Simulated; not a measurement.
# Free carriers and the phonons of SnTe (Fm-3m)

Aim: how far do free carriers move the optical modes of SnTe (Fm-3m)?

Calculated with an electronic-structure code; DFT LDA, scalar-relativistic, plane waves, PAW; PAW set soft_1.

The database entry behind the starting cell differs from later determinations by our own check (about 0.3 % short), so it need not match the best structure at ambient conditions.

**1. Starting point**

The structure is cubic, space group Fm-3m (No. 225). Conventional cell: a = 6.302 Å, b = 6.302 Å, c = 6.302 Å, α = 90.00°, β = 90.00°, γ = 90.00°. Sn has 6 Te at 3.15 Å nearest. Nearest to Te lie 6 Sn at 3.15 Å. Farther neighbours and most contacts between anions are not listed.

As a file:

```cif
data_structure
_symmetry_space_group_name_H-M 'P 1'
_symmetry_Int_Tables_number 1
_cell_length_a 4.4560
_cell_length_b 4.4560
_cell_length_c 4.4560
_cell_angle_alpha 60.000
_cell_angle_beta 60.000
_cell_angle_gamma 60.000
_cell_volume 62.56
loop_
_atom_site_label
_atom_site_type_symbol
_atom_site_fract_x
_atom_site_fract_y
_atom_site_fract_z
_atom_site_occupancy
Sn1 Sn 0.00000 0.00000 0.00000 1
Te2 Te 0.50000 0.50000 0.50000 1
```

**2. Relaxation**

The cell and atoms are relaxed, since residual forces and stress would shift the frequencies.

Input file input.yaml:

```yaml
crystal:
  lattice:
    - [0.0, 3.15085, 3.15085]
    - [3.15085, 0.0, 3.15085]
    - [3.15085, 3.15085, 0.0]
  atoms:
    - { symbol: Sn, position: [0.0, 0.0, 0.0] }
    - { symbol: Te, position: [0.5, 0.5, 0.5] }
kpoints:
  mp_grid: { grid: [10, 10, 10] }
hamiltonian:
  xc: lda
  pseudopotentials: { kind: paw, paw: { folder: soft_1 }, xc_functional: pbe }
scf:
  occupations: { method: gaussian, width: 0.01 }
output:
  forces: true
  stress: true
  eigenvalues: true
relax:
  adjacent_minimum: "off"
  f_tol: 0.005
  max_steps: 80
  cell: { stress_tol: 0.05 }
```

On the command line:

```bash
dft run input.yaml --threads 8 --pin off --max-ram 16384MiB --backend cpu --events-out ev --progress --plain --runs-dir out
```

Numbers of over 12 decimals in the logs are rounded to 6 here.

Log:

```text
Engine: dft, aarch64-unknown-linux-gnu
Pseudopotentials: kind: paw
Pseudopotential: Sn, paw, valence charge 14, recommended cutoff 420 eV (normal), soft_1/Sn.paw
Pseudopotential: Te, paw, valence charge 16, recommended cutoff 420 eV (normal), soft_1/Te.paw
Functional definition: SPW92
  exchange = slater_x
  correlation = pw_c
Crystal: 2 atoms, lattice volume = 62.562 Å³
Basis set: ecut = 420 eV, 1243 PW (Γ)
Bands: 19, of which v1, the nominal top of the filled ones, is band 15 counted from 1 (14 counted from 0)
Symmetry: 48 space group operations
Space group: Fm-3m (ITA 225), of the structure as read, at distance tolerance 4.0e-5 Å
k-points: 47 of 1000
Non-local potential: Sn, projectors of the file, l = 0: 2, l = 1: 2, l = 2: 2, l = 3: 1
Non-local potential: Te, projectors of the file, l = 0: 2, l = 1: 2, l = 2: 2, l = 3: 1
PAW form: soft (Blöchl's): semilocal exchange-correlation on the pseudo side does not see the compensation charge
PAW frozen core: Sn, regenerated for the run's functional, and the local potential with it (the file was generated under x = pbe(κ = 0.804, μ = 0.219515), c = pbe(β = 0.066725))
PAW frozen core: Te, regenerated for the run's functional, and the local potential with it (the file was generated under x = pbe(κ = 0.804, μ = 0.219515), c = pbe(β = 0.066725))
PAW one-centre angular grid: Sn, 590 points (default); XC on 64 Gauss nodes
PAW one-centre angular grid: Te, 590 points (default); XC on 64 Gauss nodes
Initial density: superposition of atomic densities (chi_scale 0.1, normalization cell, long waves kept (reshape's long-wave potential 0.00 eV rms))
Initial wavefunctions: pseudopotential atomic-orbital guess
Functional: x = slater, c = lda
SCF iter   1: F=—  HF=-12707.416637 eV  |F-HF|=—  |Δ(HF+E_count)|=         —  Δρ=1.06e-2  dr2=7.94e-2  ethr=3.10e-3  ⟨swp⟩=7.5  Hψ=5309  notcnv=0
preconditioner: auto → none  [insulator: Δε(μ)=0.094 eV  Ē_g=8.695 eV  σ=0.010 eV  W_gap=1.00  n_scr=14 (ndim 8)  ℏωp=14.8 eV  f_vac=0.000  D(μ)=0.00/eV (n_scr^D=0)  ε∞_Penn≈3.9]
SCF iter   2: F=—  HF=-12707.402854 eV  |F-HF|=—  |Δ(HF+E_count)|=   1.38e-2  Δρ=5.01e-3  dr2=1.89e-2  ethr=2.65e-4  ⟨swp⟩=2.1  Hψ=1541  notcnv=0
SCF iter   3: F=—  HF=-12707.400839 eV  |F-HF|=—  |Δ(HF+E_count)|=   2.01e-3  Δρ=3.91e-4  dr2=5.73e-5  ethr=6.31e-5  ⟨swp⟩=3.1  Hψ=1469  notcnv=0
SCF iter   4: F=—  HF=-12707.400880 eV  |F-HF|=—  |Δ(HF+E_count)|=   4.07e-5  Δρ=1.37e-4  dr2=4.40e-6  ethr=1.91e-7  ⟨swp⟩=2.1  Hψ=1675  notcnv=0
SCF iter   5: F=—  HF=-12707.400880 eV  |F-HF|=—  |Δ(HF+E_count)|=   1.36e-7  Δρ=2.19e-5  dr2=2.65e-7  ethr=1.47e-8  ⟨swp⟩=2.0  Hψ=1595  notcnv=0
SCF iter   6: F=-12707.400880 eV  HF=-12707.400880 eV  |F-HF|=2.02e-8  |Δ(HF+E_count)|=   1.71e-7  Δρ=5.10e-6  dr2=1.23e-8  ethr=3.33e-10  ⟨swp⟩=6.6  Hψ=4552  notcnv=0
SCF 1 converged in 6 iterations: F = -12707.400880 eV  dr2 = 1.23e-8
  greatest PAW one-centre occupation: 0.999 electrons in one spin orbital (limit 2), on the Te atom at site 1 (counted from 0), in its partial waves of l = 2
relax step   1: F+E_penalty+E_count = -12707.40087974 eV  Δ(F+E_penalty+E_count) = +0.000e0 eV  max|allowed force component| = 2.005e-29 eV/Å  Δτ_max = 0.0000 Å  P = -1.497 GPa  Ω = 62.562 Å³  (6 SCF iters, dr2 threshold 1.00e-7 eV, accepted)
Crystal: 2 atoms, lattice volume = 59.871 Å³
Basis set: ecut = 420 eV, 1211 PW (Γ)
Initial density: handed on by an earlier stage of this run
Initial wavefunctions: those handed on with the density
iter 1 solved again at ethr=5.54e-6 eV; its pass at ethr=3.10e-3 eV (dr2=1.66e-3 eV) is discarded
SCF iter   1: F=—  HF=-12707.409730 eV  |F-HF|=—  |Δ(HF+E_count)|=         —  Δρ=1.20e-3  dr2=1.67e-3  ethr=5.54e-6  ⟨swp⟩=2.7  Hψ=6496  notcnv=0
preconditioner: auto → none  [insulator: Δε(μ)=0.237 eV  Ē_g=8.862 eV  σ=0.010 eV  W_gap=1.00  n_scr=14 (ndim 8)  ℏωp=15.2 eV  f_vac=0.003  D(μ)=0.00/eV (n_scr^D=0)  ε∞_Penn≈3.9]
SCF iter   2: F=—  HF=-12707.409338 eV  |F-HF|=—  |Δ(HF+E_count)|=   3.92e-4  Δρ=5.88e-4  dr2=3.64e-4  ethr=5.54e-6  ⟨swp⟩=2.0  Hψ=1093  notcnv=0
SCF iter   3: F=—  HF=-12707.409257 eV  |F-HF|=—  |Δ(HF+E_count)|=   8.14e-5  Δρ=5.02e-5  dr2=1.52e-6  ethr=1.21e-6  ⟨swp⟩=2.0  Hψ=1268  notcnv=0
SCF iter   4: F=—  HF=-12707.409257 eV  |F-HF|=—  |Δ(HF+E_count)|=   1.02e-7  Δρ=1.16e-5  dr2=3.44e-8  ethr=5.06e-9  ⟨swp⟩=2.1  Hψ=1366  notcnv=0
iter 5 did not close the SCF: its close was put off for the readings that it lacked (scf_convergence_deferred on its scf_iter line)
SCF iter   5: F=-12707.409257 eV  HF=-12707.409257 eV  |F-HF|=6.84e-9  |Δ(HF+E_count)|=   1.38e-8  Δρ=2.59e-6  dr2=6.19e-9  ethr=1.15e-10  ⟨swp⟩=2.2  Hψ=1423  notcnv=0
SCF iter   6: F=-12707.409257 eV  HF=-12707.409257 eV  |F-HF|=4.00e-11  |Δ(HF+E_count)|=   3.21e-9  Δρ=3.53e-7  dr2=6.73e-11  ethr=2.06e-11  ⟨swp⟩=2.1  Hψ=3179  notcnv=0
SCF 2 converged in 6 iterations: F = -12707.409257 eV  dr2 = 6.73e-11
relax step   2: F+E_penalty+E_count = -12707.40925671 eV  Δ(F+E_penalty+E_count) = -8.377e-3 eV  max|allowed force component| = 8.382e-30 eV/Å  Δτ_max = 0.0000 Å  P = +0.641 GPa  Ω = 59.871 Å³  energy of the carried Pulay correction = +4.559e-4 eV  (6 SCF iters, dr2 threshold 2.00e-7 eV, accepted)
Crystal: 2 atoms, lattice volume = 60.653 Å³
iter 1 solved again at ethr=6.60e-7 eV; its pass at ethr=3.10e-3 eV (dr2=1.98e-4 eV) is discarded
SCF iter   1: F=—  HF=-12707.410622 eV  |F-HF|=—  |Δ(HF+E_count)|=         —  Δρ=3.64e-4  dr2=1.53e-4  ethr=6.60e-7  ⟨swp⟩=3.0  Hψ=6535  notcnv=0
preconditioner: auto → none  [insulator: Δε(μ)=0.195 eV  Ē_g=8.803 eV  σ=0.010 eV  W_gap=1.00  n_scr=14 (ndim 8)  ℏωp=15.1 eV  f_vac=0.006  D(μ)=0.00/eV (n_scr^D=0)  ε∞_Penn≈3.9]
SCF iter   2: F=—  HF=-12707.410587 eV  |F-HF|=—  |Δ(HF+E_count)|=   3.53e-5  Δρ=1.75e-4  dr2=3.21e-5  ethr=5.09e-7  ⟨swp⟩=1.1  Hψ=899  notcnv=0
iter 3 did not close the SCF: its close was put off for the readings that it lacked (scf_convergence_deferred on its scf_iter line)
SCF iter   3: F=-12707.410579 eV  HF=-12707.410579 eV  |F-HF|=8.94e-9  |Δ(HF+E_count)|=   7.54e-6  Δρ=1.58e-5  dr2=5.50e-8  ethr=1.07e-7  ⟨swp⟩=2.0  Hψ=1065  notcnv=0
iter 4 did not close the SCF: its close was put off for the readings that it lacked (scf_convergence_deferred on its scf_iter line)
SCF iter   4: F=-12707.410579 eV  HF=-12707.410579 eV  |F-HF|=2.26e-10  |Δ(HF+E_count)|=   3.04e-8  Δρ=4.97e-6  dr2=7.57e-9  ethr=1.83e-10  ⟨swp⟩=2.6  Hψ=1631  notcnv=0
iter 5 did not close the SCF: its close was put off for the readings that it lacked (scf_convergence_deferred on its scf_iter line)
SCF iter   5: F=-12707.410579 eV  HF=-12707.410579 eV  |F-HF|=7.04e-10  |Δ(HF+E_count)|=   3.02e-9  Δρ=8.41e-7  dr2=7.99e-10  ethr=2.52e-11  ⟨swp⟩=2.0  Hψ=1598  notcnv=0
SCF iter   6: F=-12707.410579 eV  HF=-12707.410579 eV  |F-HF|=8.37e-11  |Δ(HF+E_count)|=  2.29e-10  Δρ=2.54e-7  dr2=9.63e-11  ethr=2.66e-12  ⟨swp⟩=1.0  Hψ=2700  notcnv=0
SCF 3 converged in 6 iterations: F = -12707.410579 eV  dr2 = 9.63e-11
relax step   3: F+E_penalty+E_count = -12707.41057932 eV  Δ(F+E_penalty+E_count) = -1.323e-3 eV  max|allowed force component| = 5.443e-29 eV/Å  Δτ_max = 0.0000 Å  P = -0.035 GPa  Ω = 60.653 Å³  energy of the carried Pulay correction = +3.200e-4 eV  (6 SCF iters, dr2 threshold 2.00e-7 eV, accepted)
Initial wavefunctions: pseudopotential atomic-orbital guess (no wavefunctions were taken with the density)
iter 1 solved again at ethr=3.78e-7 eV; its pass at ethr=3.10e-3 eV (dr2=1.13e-4 eV) is discarded
SCF iter   1: F=—  HF=-12707.410271 eV  |F-HF|=—  |Δ(HF+E_count)|=         —  Δρ=3.01e-5  dr2=1.02e-7  ethr=3.78e-7  ⟨swp⟩=3.0  Hψ=7804  notcnv=0
eigensolver tolerance schedule: the retry pair's looser diagonalisation over-reported the residual by 1107.41 of it (diagonalisation noise at 0.16 of the residual, at the tolerance the schedule requests for it); recorded, not acted on — ethr = c·dr2/N_el stays at c = 1.0e-1
preconditioner: auto → none  [insulator: Δε(μ)=0.196 eV  Ē_g=8.802 eV  σ=0.010 eV  W_gap=1.00  n_scr=14 (ndim 8)  ℏωp=15.1 eV  f_vac=0.004  D(μ)=0.00/eV (n_scr^D=0)  ε∞_Penn≈3.9]
SCF iter   2: F=—  HF=-12707.410271 eV  |F-HF|=—  |Δ(HF+E_count)|=   4.07e-7  Δρ=1.33e-5  dr2=1.78e-8  ethr=3.41e-10  ⟨swp⟩=2.1  Hψ=1610  notcnv=0
SCF iter   3: F=—  HF=-12707.410271 eV  |F-HF|=—  |Δ(HF+E_count)|=   5.78e-9  Δρ=2.68e-6  dr2=6.66e-10  ethr=5.93e-11  ⟨swp⟩=2.4  Hψ=1580  notcnv=0
SCF iter   4: F=—  HF=-12707.410271 eV  |F-HF|=—  |Δ(HF+E_count)|=  5.42e-10  Δρ=3.60e-7  dr2=3.22e-11  ethr=2.22e-12  ⟨swp⟩=2.1  Hψ=1559  notcnv=0
iter 5 did not close the SCF: its close was put off for the readings that it lacked (scf_convergence_deferred on its scf_iter line)
SCF iter   5: F=-12707.410271 eV  HF=-12707.410271 eV  |F-HF|=0.00e0  |Δ(HF+E_count)|=  3.64e-12  Δρ=5.02e-8  dr2=1.14e-12  ethr=1.00e-12  ⟨swp⟩=1.0  Hψ=893  notcnv=0
SCF iter   6: F=-12707.410271 eV  HF=-12707.410271 eV  |F-HF|=0.00e0  |Δ(HF+E_count)|=    0.00e0  Δρ=7.60e-9  dr2=1.85e-14  ethr=1.00e-12  ⟨swp⟩=4.5  Hψ=3686  notcnv=0
SCF 4 converged in 6 iterations: F = -12707.410271 eV  dr2 = 1.85e-14
relax step   4: F+E_penalty+E_count = -12707.41027129 eV  Δ(F+E_penalty+E_count) = +3.080e-4 eV  max|allowed force component| = 4.917e-29 eV/Å  Δτ_max = 0.0000 Å  P = -0.036 GPa  Ω = 60.653 Å³  stress off target by 3.64e-2 GPa  SCF on the basis re-selected at this cell (its energy is not comparable with the rows above)  (6 SCF iters)
basis re-selected at this cell: Δ(F+E_penalty+E_count) = +3.080e-4 eV, ΔP = -0.002 GPa vs the last step (what re-selecting the basis moved, of the pressure what is left beyond the Pulay correction that the steps carried, after the strain that the cell walked since its last selection, with what the two solves' SCF thresholds leave and, on support functions, any second-order correction that the steps lacked; it is no m [...]
SCF converged after 6 iterations
Free energy (F): -12707.410271 eV
Harris-Foulkes:  -12707.410271 eV  (|F-HF|=0.00e0)
Internal energy: -12707.410271 eV  (E = F + TS)
E sigma→0 (E₀):  -12707.410271 eV
Fermi energy:    9.866454 eV
--- Per-component energies (eV) ---
  E_band       = -348.634300
  E_kinetic    = 341.859791
  E_local      = -2645.106822  (includes V_loc(G=0)·N_el)
  E_nonlocal   = 221.394432
  E_hartree    = 1319.916752
  E_xc         = -247.653275
  E_vxc        = -184.388753  (∫ρ·V_xc dr)
  E_paw        = -8743.051164  (= ΣΔE_a)
  E_vpaw       = -722.226802  (= ΣTr[D̂ρ^β])
  E_aug_tail   = 0.000349  (compensation charges beyond the density's cutoff)
  E_ewald      = -2955.873868
  E_core_change = 1.103533  (= ΣΔE_core)
  E_smearing   = -0.000000  (= −TS)
  E_closure    = 0.000000  (closes the sum)
  Σ components = -12707.410271   (vs F -12707.410271, Δ=0.00e0)
--- Forces (eV/Å), atoms counted from 1 ---
  atom   1  Sn    -0.00000000     0.00000000     0.00000000
  atom   2  Te     0.00000000     0.00000000    -0.00000000
  max |Σ_I F_I| component: 8.68e-29 eV/Å
--- Stress (GPa, compression-positive) ---
       -0.036376      -0.000000      -0.000000
       -0.000000      -0.036376      -0.000000
       -0.000000      -0.000000      -0.036376
  P = ⅓ Tr σ = -0.0364 GPa (-0.364 kbar)
--- Band table (eV; the first three rows and the last of 47) ---
  k-point 0: bands = [... 11 lower, 5.1161, 7.6415, 7.6415, 7.6415, 13.1979, 13.1979, 13.1979, 14.6239]
  k-point 1: bands = [... 11 lower, 4.6008, 7.6567, 7.6567, 8.0124, 12.7221, 12.7221, 12.7401, 14.5285]
  k-point 2: bands = [... 11 lower, 3.5740, 7.7099, 7.7099, 8.6176, 11.8293, 11.8293, 11.8826, 14.6717]
  k-point 46: bands = [... 11 lower, 2.3554, 4.5791, 5.1374, 8.4824, 11.2619, 13.7288, 15.1598, 15.5438]
--- Relaxed structure (3 steps of the walk, 3 accepted, 1 SCFs on fresh bases) ---
  F+E_penalty+E_count = -12707.41027129 eV   max|allowed force component| = 4.917e-29 eV/Å   (the final SCF, on the basis selected at the relaxed cell)
  cell:  # Å, volume = 60.6529 Å³
    - [0, 3.118463, 3.118463]
    - [3.118463, 0, 3.118463]
    - [3.118463, 3.118463, 0]
  atoms:
    - { symbol: Sn, position: [0, 0, 0] }
    - { symbol: Te, position: [0.500000, 0.500000, 0.500000] }
```

Wall time 2 s (8 threads of Arm Neoverse V2, shared host); peak memory 0.4 GiB; 13 s of CPU time.

Step by step:

```tsv
step	energy less that of the first step (eV)	largest force component (eV/Å)	pressure (GPa)	volume (Å³)
1	0.0000	0.0000	-1.50	62.56
2	-0.0084	0.0000	0.64	59.87
3	-0.0097	0.0000	-0.03	60.65
4*	-0.0094	0.0000	-0.04	60.65
```

Relaxation steps marked * repeat the geometry before them on a plane-wave basis chosen anew for their cell, so energy and pressure can jump there.

Forces are held to the 48 operations that the run works with; a distortion that breaks them can't arise in this run.

```tsv
conventional cell, symmetrised	before	after	change
a (Å)	6.302	6.237	-1.0 %
b (Å)	6.302	6.237	-1.0 %
c (Å)	6.302	6.237	-1.0 %
volume (Å³/atom)	31.28	30.33	-3.1 %
```

Final coordinates:

```xyz
2
Lattice="0.0000 3.1185 3.1185 3.1185 0.0000 3.1185 3.1185 3.1185 0.0000" Properties=species:S:1:pos:R:3 pbc="T T T"
Sn    0.0000    0.0000    0.0000
Te    3.1185    3.1185    3.1185
```

Numbers from this step:

| Item | Value |
| --- | --- |
| pressure | -0.03638 GPa |
| gap on the k-mesh | 0.1962 eV |
| volume per atom | 30.33 Å³ |

In this step the volume went from 31.28 to 30.33 Å³/atom.

**3. Tight relaxation**

Phonons need small forces and stress, so the relaxation is finished with tight tolerances on 12×12×12 k points.

input.yaml, the sections that differ from step 2:

```yaml
crystal:
  lattice:
    - [0.0, 3.1184625024, 3.1184625024]
    - [3.1184625024, 0.0, 3.1184625024]
    - [3.1184625024, 3.1184625024, 0.0]
  atoms:
    - { symbol: Sn, position: [0.0, 0.0, 0.0] }
    - { symbol: Te, position: [0.5, 0.5, 0.5] }
kpoints:
  mp_grid: { grid: [12, 12, 12] }
relax:
  adjacent_minimum: "off"
  f_tol: 0.001
  max_steps: 60
  cell: { stress_tol: 0.01 }
# hamiltonian, scf, output: as in step 2
```

Log:

```text
[...]
Crystal: 2 atoms, lattice volume = 60.653 Å³
Basis set: ecut = 420 eV, 1243 PW (Γ)
Bands: 19, of which v1, the nominal top of the filled ones, is band 15 counted from 1 (14 counted from 0)
Symmetry: 48 space group operations
[...]
k-points: 72 of 1728
[...]
k-point 71: bands = [... 11 lower, 2.2951, 4.8490, 4.8490, 9.0360, 10.6562, 14.4889, 14.4889, 16.0013]
--- Relaxed structure (3 steps of the walk, 3 accepted, 1 SCFs on fresh bases) ---
[...]
cell:  # Å, volume = 60.6169 Å³
    - [0, 3.117845, 3.117845]
    - [3.117845, 0, 3.117845]
    - [3.117845, 3.117845, 0]
  atoms:
    - { symbol: Sn, position: [0, 0, 0] }
    - { symbol: Te, position: [0.5, 0.5, 0.5] }
[key lines of the parts left out:]
SCF converged after 9 iterations
Free energy (F): -12707.410450 eV
Fermi energy:    9.876848 eV
P = ⅓ Tr σ = -0.0001 GPa (-0.001 kbar)
```

Elapsed: 2.8 s, on 8 threads; peak memory 0.43 GiB.

Little changed from the start: no atom moved by 0.005 Å and no cell edge by 0.1 %.

This step gave:

| Property | Result |
| --- | --- |
| pressure | -5.84e-5 GPa |
| gap on the k-mesh | 0.1982 eV |
| volume per atom | 30.31 Å³ |

The forces vanish by symmetry and the pressure is 0.000 GPa, within the tolerances set. The cell now holds 30.31 Å³/atom.

**4. Ground state of a member: no carriers**

The cell of the neutral crystal is kept with no carriers. The bands are sampled on 30×30×30 points with Fermi-Dirac filling of 0.03 eV.

input.yaml, the sections that differ from step 3:

```yaml
crystal:
  lattice:
    - [0.0, 3.1178452154, 3.1178452154]
    - [3.1178452154, 0.0, 3.1178452154]
    - [3.1178452154, 3.1178452154, 0.0]
  atoms:
    - { symbol: Sn, position: [0.0, 0.0, 0.0] }
    - { symbol: Te, position: [0.5, 0.5, 0.5] }
kpoints:
  mp_grid: { grid: [30, 30, 30] }
scf:
  occupations: { method: fermi_dirac, width: 0.03 }
# hamiltonian, output: as in step 3
# relax: removed
```

Log:

```text
[...]
Crystal: 2 atoms, lattice volume = 60.617 Å³
Basis set: ecut = 420 eV, 1243 PW (Γ)
Bands: 19, of which v1, the nominal top of the filled ones, is band 15 counted from 1 (14 counted from 0)
Symmetry: 48 space group operations
[...]
k-points: 752 of 27000
[...]
SCF iter   1: F=—  HF=-12707.424080 eV  |F-HF|=—  |Δ(HF+E_count)|=         —  Δρ=1.07e-2  dr2=7.40e-2  ethr=3.10e-3  ⟨swp⟩=7.6  Hψ=86884  notcnv=0
[...]
SCF iter   6: F=-12707.410234 eV  HF=-12707.410234 eV  |F-HF|=6.07e-9  |Δ(HF+E_count)|=   3.88e-7  Δρ=4.44e-6  dr2=6.77e-9  ethr=3.33e-10  ⟨swp⟩=4.6  Hψ=72937  notcnv=0
SCF 1 converged in 6 iterations: F = -12707.410234 eV  dr2 = 6.77e-9
[...]
SCF converged after 6 iterations
Free energy (F): -12707.410234 eV
[...]
Internal energy: -12707.410189 eV  (E = F + TS)
E sigma→0 (E₀):  -12707.410211 eV
Entropy (-TS):   -0.000045 eV (-0.022 meV/atom)
Fermi energy:    9.787923 eV
[...]
--- Stress (GPa, compression-positive) ---
        0.010018      -0.000000      -0.000000
        0.000000       0.010018       0.000000
        0.000000      -0.000000       0.010018
  P = ⅓ Tr σ = 0.0100 GPa (0.100 kbar)
--- Band table (eV; the first three rows and the last of 752) ---
  k-point 0: bands = [... 11 lower, 5.1299, 7.6504, 7.6504, 7.6504, 13.2099, 13.2099, 13.2099, 14.6326]
  k-point 1: bands = [... 11 lower, 5.0634, 7.6520, 7.6520, 7.7009, 13.1478, 13.1478, 13.1503, 14.6138]
  k-point 2: bands = [... 11 lower, 4.8798, 7.6570, 7.6570, 7.8362, 12.9775, 12.9775, 12.9866, 14.5723]
  k-point 751: bands = [... 11 lower, 2.3038, 4.7572, 4.9453, 8.9568, 10.7449, 14.2403, 14.7306, 15.8358]
```

Elapsed: 4.9 s, on 8 threads; peak memory 0.9 GiB.

The forces vanish by symmetry.

(Part 1 of 2 ends here.)

[Logs are printed without paths, hosts, clocks, repeated set-up lines and the standing remarks that a program may print on its own settings, such as how far it seeks lower states.]

[Hosts, paths, dates, database ids (printed as entryN), source tags and the programs' standing remarks are cut or masked in the printed files.]
